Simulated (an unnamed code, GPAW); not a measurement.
## STM contrast on Si/Ca(100)

Wanted: filled- and empty-state images of Si/Ca(100), with its work function.

Calculated with GPAW 26.7.0 and the unnamed code; GPAW, PAW setups; slab in vacuum, in the first sound run; inputs show where later runs differ.

**1. The starting structure**

The cell holds 5 atoms: 4 Ca and 1 Si. Its edges and angles: a = 3.946 Å, b = 3.946 Å, c = 27.383 Å, α = 90.0°, β = 90.0°, γ = 90.0°. Vacuum lies along c.

Coordinates:

```
Ca Si
1.0
     3.94566    0.00000    0.00000
     0.00000    3.94566    0.00000
     0.00000    0.00000   27.38350
Ca Si
4 1
Cartesian
  1.9728 1.9728 8.0000
  0.0000 0.0000 10.7900
  1.9728 1.9728 13.5800
  0.0000 0.0000 16.3700
  0.0000 0.0000 19.3835
```

**2. Relaxation**

Forces are removed first; all later runs use this geometry. The lowest 2 atoms are held at bulk positions and keep their forces.

The input, run.py:

```python
import json
import numpy as np
from ase import Atoms
from ase.constraints import FixAtoms
from ase.optimize import BFGS
from gpaw import GPAW, PW

slab = Atoms(
    ['Ca', 'Ca', 'Ca', 'Ca', 'Si'],
    positions=[
        [1.97283, 1.97283, 8.00000],
        [0.00000, 0.00000, 10.79000],
        [1.97283, 1.97283, 13.58000],
        [0.00000, 0.00000, 16.37000],
        [0.00000, 0.00000, 19.38350]],
    cell=[[3.94566, 0.0, 0.0], [0.0, 3.94566, 0.0], [0.0, 0.0, 27.3835]],
    pbc=[True, True, False])

slab.calc = GPAW(mode=PW(400), xc='PBE', kpts={'size': (8, 8, 1), 'gamma': True},
                 occupations={'name': 'fermi-dirac', 'width': 0.1}, nbands='200%',
                 convergence={'density': 0.0001}, maxiter=200,
                 poissonsolver={'dipolelayer': 'xy'},
                 symmetry={'tolerance': 1e-3, 'extra_ids': [1, 1, 0, 0, 0]}, txt='slab.txt')
result = {}
slab.set_constraint(FixAtoms([0, 1]))
path = []
opt = BFGS(slab, maxstep=0.2)
opt.attach(lambda: path.append((slab.get_potential_energy(), slab.positions.tolist(), slab.get_forces().tolist())))
result['relaxed'] = bool(opt.run(fmax=0.05, steps=30))
result['path'] = path
energy = slab.get_potential_energy()
fermi = slab.calc.get_fermi_level()
v = slab.calc.get_electrostatic_potential().mean((0, 1)) - fermi
n = slab.calc.get_pseudo_density().mean((0, 1))
L = slab.cell[2, 2]
z = np.arange(len(v)) * L / len(v)
low, high = slab.positions[:, 2].min(), slab.positions[:, 2].max()
below, above = np.interp([low - 5.8, high + 5.8], z, v)
slopes = [np.interp(x, z, np.gradient(v, z)) for x in (low - 5.8, high + 5.8)]
eps = np.array([[slab.calc.get_eigenvalues(k, s) for k in range(len(slab.calc.get_ibz_k_points()))]
                for s in range(slab.calc.get_number_of_spins())]) - fermi
top, bottom = eps[eps < 0].max(), eps[eps > 0].min()
dipole = slab.get_dipole_moment()[2]
print(f'energy {energy:.4f} eV, Fermi level {fermi:.4f} eV, dipole {dipole:.5f} e A')
print(f'potential 5.8 A off the faces, from the Fermi level: lower {below:.4f} eV, upper {above:.4f} eV')
print(f'slope of the potential there: lower {slopes[0]:.5f}, upper {slopes[1]:.5f} eV/A')
print(f'nearest levels on the mesh: {top:.4f} and {bottom:.4f} eV')
print('magnetic moment', round(slab.get_magnetic_moment(), 3))
result.update(energy=energy, fermi=fermi, dipole=dipole, below=below, above=above, slopes=slopes, edges=[top, bottom],
              z=z.tolist(), v=v.tolist(), n=n.tolist(), positions=slab.positions.tolist(),
              forces=slab.get_forces(apply_constraint=False).tolist(), moments=slab.get_magnetic_moments().tolist())
json.dump(result, open('result.json', 'w'))
```

Command:

```bash
> OMP_NUM_THREADS=1 OPENBLAS_NUM_THREADS=1 python run.py
```

The log of the run:

```text
Step          Energy          fmax
BFGS:    0      -10.024974        0.295378
BFGS:    1      -10.027131        0.273781
BFGS:    2      -10.040896        0.045573
energy -9.9213 eV, Fermi level -0.5614 eV, dipole -0.19558 e A
potential 5.8 A off the faces, from the Fermi level: lower 2.7822 eV, upper 5.0530 eV
slope of the potential there: lower -0.00081, upper 0.00006 eV/A
nearest levels on the mesh: -0.0013 and 0.0037 eV
magnetic moment 0.0
```

It took 3.6 min on 1 thread of AMD EPYC 9R14 (Zen 4), shared host; peak memory 0.33 GiB.

The steps of the relaxation:

```
step  energy less that of the first step (eV)  largest force (eV/Å)
   1                                   0.0000                0.2954
   2                                  -0.0022                0.2738
   3                                  -0.0174                0.0456
```

The atoms that moved most (Å):

```
atom     dx     dy      dz  length
 Ca4  0.000  0.000   0.064   0.064
 Si5  0.000  0.000  -0.055   0.055
 Ca3  0.000  0.000  -0.017   0.017
```

The relaxed structure:

```cif
data_structure
_symmetry_space_group_name_H-M 'P 1'
_symmetry_Int_Tables_number 1
_cell_length_a 3.9457
_cell_length_b 3.9457
_cell_length_c 27.3835
_cell_angle_alpha 90.000
_cell_angle_beta 90.000
_cell_angle_gamma 90.000
_cell_volume 426.31
loop_
_atom_site_label
_atom_site_type_symbol
_atom_site_fract_x
_atom_site_fract_y
_atom_site_fract_z
_atom_site_occupancy
Ca1 Ca 0.50000 0.50000 0.29215 1
Ca2 Ca 0.00000 0.00000 0.39403 1
Ca3 Ca 0.50000 0.50000 0.49529 1
Ca4 Ca 0.00000 0.00000 0.60014 1
Si5 Si 0.00000 0.00000 0.70584 1
```

This step gave:

- dipole along the normal: -0.1956 e·Å
- levels nearest the Fermi level on the mesh: -0.001271, 0.003714 eV from the Fermi level
- upper work function: 5.053 eV
- lower work function: 2.782 eV

The electrostatic potential energy of an electron (without an applied field's), less the Fermi level, planar mean oscillates, so the rows of the table below give means over windows of 2.94 Å about each position, cut where the curve ends. Its maxima inside the range that stand out by 2 % of the span (Å: eV): 9.4: 0.794, 12.2: 0.691, 15.0: 0.975, 18.1: 3.08, 26.2: 5.05. Its minima: 8.0: -9.93, 10.8: -9.60, 13.6: -9.68, 16.5: -9.89, 19.4: -6.04.

The electrostatic potential energy of an electron (without an applied field's), less the Fermi level, planar mean by z; means over each step:

z (Å), electrostatic potential energy of an electron (without an applied field's), less the Fermi level, planar mean (eV) and a bar from the least value:
```
     1.47       2.85 ######################
     4.41       2.69 #####################
     7.35      -2.80 #
    10.29      -3.01 
    13.23      -3.03 
    16.17      -2.88 #
    19.11      -0.06 ###########
    22.05       4.90 #############################
    24.99       5.05 ##############################
```

The pseudo valence density, planar mean oscillates, so the rows of the table below give means over windows of 2.78 Å about each position, cut where the curve ends. Its maxima inside the range that stand out by 2 % of the span (Å: e/Å³): 7.9: 0.594, 10.7: 0.590, 13.5: 0.592, 16.5: 0.599, 18.8: 0.123, 19.7: 0.118. Its minima: 9.4: 0.0554, 12.2: 0.0548, 15.0: 0.0532, 17.8: 0.0530, 19.3: 0.103.

Pseudo valence density, planar mean against z; means over each step:

```
z (Å)  pseudo valence density, planar mean (e/Å³)
 1.39                                      5.2e-6
 4.17                                     0.00102
 6.95                                       0.177
 9.73                                       0.230
12.51                                       0.232
15.29                                       0.216
18.07                                       0.120
20.85                                      0.0411
23.63                                      9.1e-5
26.41                                           0
```

The relaxation lowered the energy of the cell by 0.0174 eV (energies extrapolated to zero smearing; the optimiser's log prints free energies). The largest force left on a free atom is 0.046 eV/Å.

**3. The slab's potential**

With the geometry fixed, the planar mean of the potential gives the vacuum level on each side.

Changes to run.py since step 2:

```diff
@@ -3,4 +3,3 @@
 from ase import Atoms
-from ase.constraints import FixAtoms
-from ase.optimize import BFGS
+from ase.dft.stm import STM
 from gpaw import GPAW, PW
@@ -12,5 +11,5 @@
         [0.00000, 0.00000, 10.79000],
-        [1.97283, 1.97283, 13.58000],
-        [0.00000, 0.00000, 16.37000],
-        [0.00000, 0.00000, 19.38350]],
+        [1.97283, 1.97283, 13.56282],
+        [-0.00000, 0.00000, 16.43391],
+        [-0.00000, -0.00000, 19.32838]],
     cell=[[3.94566, 0.0, 0.0], [0.0, 3.94566, 0.0], [0.0, 0.0, 27.3835]],
@@ -20,12 +19,6 @@
                  occupations={'name': 'fermi-dirac', 'width': 0.1}, nbands='200%',
-                 convergence={'density': 0.0001}, maxiter=200,
+                 convergence={'density': 1e-05}, maxiter=200,
                  poissonsolver={'dipolelayer': 'xy'},
-                 symmetry={'tolerance': 1e-3, 'extra_ids': [1, 1, 0, 0, 0]}, txt='slab.txt')
+                 symmetry={'tolerance': 1e-3}, txt='slab.txt')
 result = {}
-slab.set_constraint(FixAtoms([0, 1]))
-path = []
-opt = BFGS(slab, maxstep=0.2)
-opt.attach(lambda: path.append((slab.get_potential_energy(), slab.positions.tolist(), slab.get_forces().tolist())))
-result['relaxed'] = bool(opt.run(fmax=0.05, steps=30))
-result['path'] = path
 energy = slab.get_potential_energy()
@@ -51,2 +44,16 @@
               forces=slab.get_forces(apply_constraint=False).tolist(), moments=slab.get_magnetic_moments().tolist())
+
+# Images need the states of the whole zone, up to time reversal
+slab.calc = slab.calc.fixed_density(symmetry={'point_group': False}, txt='states.txt', nbands='260%',
+                                    convergence={'bands': 'CBM+0.8'})
+stm = STM(slab)
+result['stm'] = []
+for bias in [-0.5, 0.5]:
+    height = high + 4.0
+    current = stm.get_averaged_current(bias, height)
+    x, y, h = stm.scan(bias, current)
+    i, f = divmod(height / L * stm.ldos.shape[2], 1)
+    I = abs((1 - f) * stm.ldos[:, :, int(i)] + f * stm.ldos[:, :, int(i) + 1])
+    print(f'bias {bias} V: mean current at 4.0 A {current:.4e}, corrugation {np.ptp(h):.4f} A')
+    result['stm'].append(dict(bias=bias, current=current, h=(h - high).tolist(), I=I.tolist()))
 json.dump(result, open('result.json', 'w'))
```

The log of the run:

```text
energy -9.9213 eV, Fermi level -0.5614 eV, dipole -0.19539 e A
potential 5.8 A off the faces, from the Fermi level: lower 2.7822 eV, upper 5.0530 eV
slope of the potential there: lower -0.00082, upper 0.00007 eV/A
nearest levels on the mesh: -0.0013 and 0.0038 eV
magnetic moment 0.0
bias -0.5 V: mean current at 4.0 A 1.6607e-05, corrugation 0.3723 A
bias 0.5 V: mean current at 4.0 A 8.4268e-06, corrugation 0.8829 A
```

Wall time 4 min (1 thread); peak memory 0.68 GiB.

Numbers from this step:

* dipole along the normal: -0.1954 e·Å
* levels nearest the Fermi level on the mesh: -0.001250, 0.003766 eV from the Fermi level
* corrugation -0.5: 0.3723 Å
* corrugation 0.5: 0.8829 Å

The electrostatic potential energy of an electron (without an applied field's), less the Fermi level, planar mean oscillates, so the rows of the table below give means over windows of 2.94 Å about each position, cut where the curve ends. Its maxima inside the range that stand out by 2 % of the span (Å: eV): 9.4: 0.794, 12.2: 0.692, 15.0: 0.974, 18.1: 3.08, 26.0: 5.05. Its minima: 8.0: -9.93, 10.8: -9.60, 13.6: -9.68, 16.5: -9.89, 19.4: -6.04.

Table of electrostatic potential energy of an electron (without an applied field's), less the Fermi level, planar mean by z; means over each step:

z (Å), electrostatic potential energy of an electron (without an applied field's), less the Fermi level, planar mean (eV) and a bar from the least value:
```
     1.47       2.85 ######################
     4.41       2.69 #####################
     7.35      -2.80 #
    10.29      -3.01 
    13.23      -3.03 
    16.17      -2.88 #
    19.11      -0.06 ###########
    22.05       4.90 #############################
    24.99       5.05 ##############################
```

The pseudo valence density, planar mean oscillates, so the rows of the table below give means over windows of 2.78 Å about each position, cut where the curve ends. Its maxima inside the range that stand out by 2 % of the span (Å: e/Å³): 7.9: 0.594, 10.7: 0.590, 13.5: 0.592, 16.5: 0.599, 18.8: 0.123, 19.7: 0.118. Its minima: 9.4: 0.0554, 12.2: 0.0548, 15.0: 0.0532, 17.8: 0.0530, 19.3: 0.103.

Pseudo valence density, planar mean against z; means over each step:

(Unchanged from step 2.)

Tip height over the top atom over a1 and a2. Sample bias -0.5 V, constant current at the mean current 4.0 Å over the top atom.

Ten even steps from '_' (3.79 Å) to '@' (4.16 Å):
```
@@@@@@@@%%####**++++==++++**####%%@@@@@@
@@@@@@%%%%##**++++======++++**##%%%%@@@@
@@@@%%%%####**++==========++**####%%%%@@
%%%%%%####**++====------====++**####%%%%
%%######**++====----------====++**######
####****++====--::::::::::--====++****##
****++++====--::::......::::--====++++**
++++++====--::::..______..::::--====++++
++++====----::..__________..::----====++
++======----::..__________..::----======
++++====----::..__________..::----====++
++++++====--::::..______..::::--====++++
****++++====--::::......::::--====++++**
####****++====--::::::::::--====++****##
%%######**++====----------====++**######
%%%%%%####**++====------====++**####%%%%
@@@@%%%%####**++==========++**####%%%%@@
@@@@@@%%%%##**++++======++++**##%%%%@@@@
@@@@@@@@%%####**++++==++++**####%%@@@@@@
@@@@@@@@%%%%##**++++++++++**##%%%%@@@@@@
```
Columns: a1 from 0 to 0.95; rows upwards: a2 from 0 to 0.95.

Local density of states summed over the bias window over a1 and a2. Sample bias -0.5 V, constant height 4.0 Å over the top atom.

Values in units of 1e-5 arbitrary, 12 rows by 16 columns, each cell a mean:
```
2.4 2.4 2.3 2.1 1.9 1.8 1.7 1.6 1.5 1.6 1.7 1.8 2.0 2.2 2.3 2.4
2.3 2.2 2.1 2.0 1.8 1.7 1.6 1.5 1.5 1.5 1.6 1.7 1.9 2.0 2.2 2.2
2.1 2.0 1.9 1.8 1.7 1.5 1.4 1.4 1.3 1.4 1.5 1.6 1.7 1.9 2.0 2.0
1.8 1.8 1.7 1.6 1.5 1.4 1.3 1.2 1.2 1.2 1.3 1.4 1.5 1.6 1.7 1.8
1.7 1.6 1.6 1.5 1.4 1.3 1.2 1.1 1.1 1.1 1.2 1.3 1.4 1.5 1.6 1.6
1.6 1.5 1.5 1.4 1.3 1.2 1.1 1.1 1.1 1.1 1.1 1.2 1.3 1.4 1.5 1.6
1.6 1.6 1.5 1.4 1.3 1.2 1.2 1.1 1.1 1.1 1.2 1.3 1.4 1.5 1.5 1.6
1.8 1.7 1.7 1.6 1.4 1.3 1.2 1.2 1.2 1.2 1.3 1.4 1.5 1.6 1.7 1.7
2.0 1.9 1.8 1.7 1.6 1.5 1.4 1.3 1.3 1.3 1.4 1.5 1.6 1.8 1.9 1.9
2.2 2.2 2.1 1.9 1.8 1.6 1.5 1.4 1.4 1.5 1.5 1.7 1.8 2.0 2.1 2.2
2.4 2.3 2.2 2.1 1.9 1.8 1.6 1.5 1.5 1.6 1.7 1.8 2.0 2.1 2.2 2.3
2.4 2.4 2.3 2.2 2.0 1.8 1.7 1.6 1.6 1.6 1.7 1.8 2.0 2.2 2.3 2.4
```
Columns: a1 from 0 to 0.95; rows upwards: a2 from 0 to 0.95.

Tip height over the top atom over a1 and a2. Sample bias 0.5 V, constant current at the mean current 4.0 Å over the top atom.

Ten even steps from '0' (3.41 Å) to '9' (4.29 Å):
```
99998876655566788999
99998876655566788999
99988776555556778899
88887765544455677888
88877665433345667788
77776654332334566777
76665543221223455666
66655432111112345566
55554332100012334555
55554321100011234555
55554332100012334555
66655432111112345566
76665543221223455666
77776654332334566777
88877665433345667788
88887765544455677888
99988776555556778899
99998876655566788999
99998876655566788999
99998877655567788999
```
Columns: a1 from 0 to 0.95; rows upwards: a2 from 0 to 0.95.

Local density of states summed over the bias window over a1 and a2. Sample bias 0.5 V, constant height 4.0 Å over the top atom.

Ten even steps from '_' (0.24 × 1e-5 arbitrary) to '@' (1.83 × 1e-5 arbitrary):
```
@@@@@@%%##**++==--::::::--==++**##%%@@@@
@@@@%%##**++==----::::::----==++**##%%@@
%%%%####**++==--::::::::::--==++**####%%
####****++==--::::......::::--==++****##
****++++==--::::..........::::--==++++**
++++====--::::......__......::::--====++
====----::::....__________....::::----==
------::::....______________....::::----
::::::::......______________......::::::
::::::::....__________________....::::::
::::::::......______________......::::::
------::::....______________....::::----
====----::::....__________....::::----==
++++====--::::......__......::::--====++
****++++==--::::..........::::--==++++**
####****++==--::::......::::--==++****##
%%%%####**++==--::::::::::--==++**####%%
@@@@%%##**++==----::::::----==++**##%%@@
@@@@@@%%##**++==--::::::--==++**##%%@@@@
@@@@@@%%##**++==--::::::--==++**##%%@@@@
```
Columns: a1 from 0 to 0.95; rows upwards: a2 from 0 to 0.95.

Force by atom:

```
atom  x (eV/Å)  y (eV/Å)  z (eV/Å)   size
 Ca1     0.000     0.000     0.122  0.122
 Ca2     0.000     0.000    -0.103  0.103
 Ca3     0.000     0.000     0.004  0.004
 Ca4     0.000     0.000    -0.046  0.046
 Si5     0.000     0.000     0.022  0.022
```

The potential is flat to 8.2e-4 eV/Å where it is read, so the vacuum is wide enough.

(Continued in part 2 of 2.)

[Logs are printed without paths, hosts, clocks, repeated set-up lines and the standing remarks that a program may print on its own settings, such as how far it seeks lower states.]

[Hosts, paths, dates, database ids (printed as entryN), source tags and the programs' standing remarks are cut or masked in the printed files.]
